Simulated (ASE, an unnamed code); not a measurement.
## H-capped AlAs nanowire along [111] (124 atoms): from recipe to cell

The cell is an input for a DFT calculation. Recipe: diamond section of size parameter 9.53 Å cut from zinc-blende AlAs (a = 5.661 Å) along [111], 1 period, broken bonds capped with H, 9 Å of vacuum.

The cell that is wanted:

The cell holds 124 atoms: 39 Al, 39 As and 46 H. Cell: a = 27.592 Å, b = 25.789 Å, c = 9.805 Å, α = 90.0°, β = 90.0°, γ = 90.0°. It derives from AlAs (zinc-blende). Regions: wire, 78 atoms (39 Al and 39 As); hydrogen, 46 atoms (46 H). Vacuum lies along a and b. The structure repeats along c.

```xyz
124
Lattice="27.5919 0.0000 0.0000 0.0000 25.7893 0.0000 0.0000 0.0000 9.8051" Properties=species:S:1:pos:R:3
Al    7.7986    9.4278    9.7701
As    7.7875    9.4226    2.4384
Al    7.7754   11.7568    3.2470
As    7.7809   11.7963    5.7078
Al    7.8129   16.4058    9.7972
As    7.7762   16.3906    2.4127
Al    5.8009   12.9485    0.0403
As    5.7819   12.9106    2.4363
Al    7.7873   14.1209    6.5326
As    7.7914   14.0954    8.9794
Al   11.7950    9.4781    9.7644
As   11.8135    9.4314    2.4368
Al   11.8284   11.7826    3.2963
As   11.8021   11.7542    5.7056
Al    9.7907    8.3016    3.2628
As    9.8133    8.2704    5.7308
Al    9.7755   10.6012    6.5342
As    9.7697   10.6120    8.9698
Al   11.8030    7.1493    6.5308
As   11.7779    7.1395    8.9902
Al   11.7872   16.4079    0.0128
As   11.7712   16.4020    2.4436
Al   11.8261   18.6949    3.2339
As   11.7986   18.7050    5.7477
Al    9.7924   12.9160    9.7828
As    9.7838   12.9109    2.4601
Al    9.8012   15.2167    3.2590
As    9.7962   15.2433    5.6984
Al    9.7562   17.5622    6.5150
As    9.7970   17.5401    8.9925
Al   11.8143   14.0869    6.5059
As   11.7660   14.1016    8.9668
Al   15.7886    9.4799    9.7928
As   15.7790    9.4324    2.4434
Al   15.7712   11.7676    3.2788
As   15.7715   11.7452    5.7327
Al   13.8097    5.9927    9.8027
As   13.7744    6.0040    2.4413
Al   13.8177    8.2869    3.2763
As   13.8028    8.3039    5.7036
Al   13.7686   10.6247    6.5248
As   13.7937   10.5795    8.9679
Al   15.7707    7.1320    6.5439
As   15.7516    7.1542    8.9654
Al   15.8085   16.4200    9.7981
As   15.7641   16.4056    2.4544
Al   15.7997   18.6962    3.2640
As   15.8394   18.6954    5.6948
Al   13.8048   12.9403    0.0216
As   13.7857   12.9160    2.4618
Al   13.8092   15.2386    3.3032
As   13.8003   15.2152    5.7142
Al   13.7962   17.5385    6.5470
As   13.8111   17.5501    8.9992
Al   15.8201   14.0564    6.5428
As   15.8146   14.0951    8.9810
Al   13.7689   19.8717    9.7904
As   13.8006   19.8730    2.4557
Al   19.8253    9.4115    9.7977
As   19.8129    9.4502    2.4596
Al   19.7588   11.7480    3.2998
As   19.7955   11.7682    5.7518
Al   17.8031    8.2582    3.2842
As   17.7799    8.2704    5.7160
Al   17.8216   10.5855    6.5347
As   17.7479   10.6319    8.9879
Al   19.8137   16.4002    9.7895
As   19.8065   16.4030    2.4705
Al   17.7763   12.9217    9.7922
As   17.8039   12.9416    2.4701
Al   17.7521   15.2077    3.2720
As   17.7979   15.2286    5.7614
Al   17.7761   17.5473    6.5355
As   17.8180   17.5800    8.9922
Al   19.7977   14.1109    6.5441
As   19.7905   14.0902    8.9925
Al   21.7896   12.9034    0.0049
As   21.8061   12.9457    2.4877
H     6.5172   10.1953    9.2825
H     7.7848    7.9565    9.2986
H     6.5409    8.7147    2.9890
H     6.5368   11.0512    6.2304
H     6.4968   17.0764    9.2312
H     7.7861   17.7848    2.9714
H     6.5594   15.7165    2.9611
H     5.7819   11.4210    9.2936
H     4.5229   13.7067    9.2875
H     5.7631   14.3785    2.9259
H     4.5187   12.2264    2.9388
H     6.4477   14.8198    6.0372
H     9.7926    6.8205    2.7689
H     8.5413    7.5746    6.2198
H    11.7986    5.6631    6.0076
H    10.5246    6.4102    9.4872
H    10.5144   19.4786    2.7236
H    11.8013   20.1025    6.2075
H     8.5355   18.2908    6.0003
H     9.8528   18.9636    9.5330
H    13.8310    4.5425    9.3128
H    15.0000    5.2951    2.9739
H    12.5656    5.2976    2.9665
H    15.8143    5.6066    6.0250
H    17.0225    6.4587    9.4790
H    17.1517   19.4624    2.7379
H    15.7922   20.1084    6.2485
H    12.5347   20.6415    9.2630
H    15.0881   20.5744    9.2866
H    13.8050   21.2844    2.9710
H    21.1039   10.2141    9.2734
H    19.8419    7.9366    9.2670
H    20.9861    8.7145    2.9482
H    21.0272   11.0334    6.2320
H    17.7485    6.8011    2.7521
H    19.0296    7.6156    6.2218
H    21.0912   17.1094    9.2891
H    19.7809   17.8077    2.9460
H    21.0244   15.6680    2.9359
H    19.0845   18.3034    6.0077
H    17.8083   18.9531    9.5275
H    21.0926   14.8309    5.9859
H    23.0817   13.6910    9.2920
H    21.7909   11.4419    9.2824
H    23.0298   12.1780    2.9348
H    21.8274   14.3631    2.9491
```

Q: Which script makes it?

build.py (ASE 3.29.0):

```python
import numpy as np
from ase import Atoms
from ase.build import bulk, make_supercell
from ase.neighborlist import neighbor_list

u = bulk('AlAs', 'zincblende', a=5.661)
w = make_supercell(u, [[-1, 1, 0], [-1, -1, 2], [1, 1, 1]])
w.set_cell(w.cell.cellpar(), scale_atoms=True)  # standard orientation
full = w.repeat([11, 7, 1])
d = full.positions - np.array([5, 3, 0]) @ w.cell[:]
keep = abs(d[:, :2]).sum(1) < 9.53
# cap broken bonds with H: drop atoms with fewer than two neighbours, then put H along each missing bond
for _ in range(4):
    n = np.bincount(neighbor_list('i', full[keep], 2.82), minlength=keep.sum())
    keep[np.where(keep)[0][n < 2]] = False
i, j, D = neighbor_list('ijD', full, 2.82)
miss = keep[i] & ~keep[j]
bond = {'As': 1.52, 'Al': 1.58}
caps = [full.positions[a] + d / np.linalg.norm(d) * bond[full[a].symbol] for a, d in zip(i[miss], D[miss])]
atoms = full[keep] + Atoms('H' * len(caps), caps)
atoms.set_tags([0] * keep.sum() + [1] * len(caps))
atoms.set_cell([1, 1, full.cell[2, 2]]); atoms.center(vacuum=4.5, axis=(0, 1)); atoms.pbc = True
atoms.rattle(0.02, seed=40164)
atoms.wrap()
atoms.write('structure.xyz')
print(atoms.get_chemical_formula(), len(atoms), 'atoms; cell', atoms.cell.cellpar().round(3))
```

```console
$ python build.py
H46Al39As39 124 atoms; cell [27.592 25.789  9.805 90.    90.    90.   ]
```

Bonds by pair of elements; cutoffs follow the first minimum of g(r), held within bounds set by covalent radii, and pairs that aren't listed don't count as bonded:

| pair A-B | cutoff (Å) | bonds | mean length (Å) | spread (Å) | shortest (Å) | B about A | A about B |
| --- | --- | --- | --- | --- | --- | --- | --- |
| H-Al | 2.02 | 23 | 1.58 | 0.03 | 1.51 | 0.5 | 0.59 |
| H-As | 1.88 | 23 | 1.51 | 0.022 | 1.47 | 0.5 | 0.59 |
| Al-As | 2.93 | 133 | 2.45 | 0.026 | 2.40 | 3.41 | 3.41 |

How many atoms have how many bonded neighbours:

| element | mean | 1 | 4 |
| --- | --- | --- | --- |
| Al | 4 | 0 | 39 |
| As | 4 | 0 | 39 |
| H | 1 | 46 | 0 |

Wall times of the underlying runs (Al39As39H46, 124 atoms), on shared hosts:

| program | run | level | k-mesh | cutoff | hardware | wall time |
| --- | --- | --- | --- | --- | --- | --- |
| ASE | building the cell | – | – | – | 1 thread of Intel Xeon at 2.80GHz (Skylake/Cascade Lake) | 1.4 s |
| unnamed code | SCF | PBE | 1×1×1 | 420 eV | 16 threads of Arm Neoverse V1 | 31 s |

[Logs are printed without paths, hosts, clocks, repeated set-up lines and the standing remarks that a program may print on its own settings, such as how far it seeks lower states.]

[Hosts, paths, dates, database ids (printed as entryN), source tags and the programs' standing remarks are cut or masked in the printed files.]
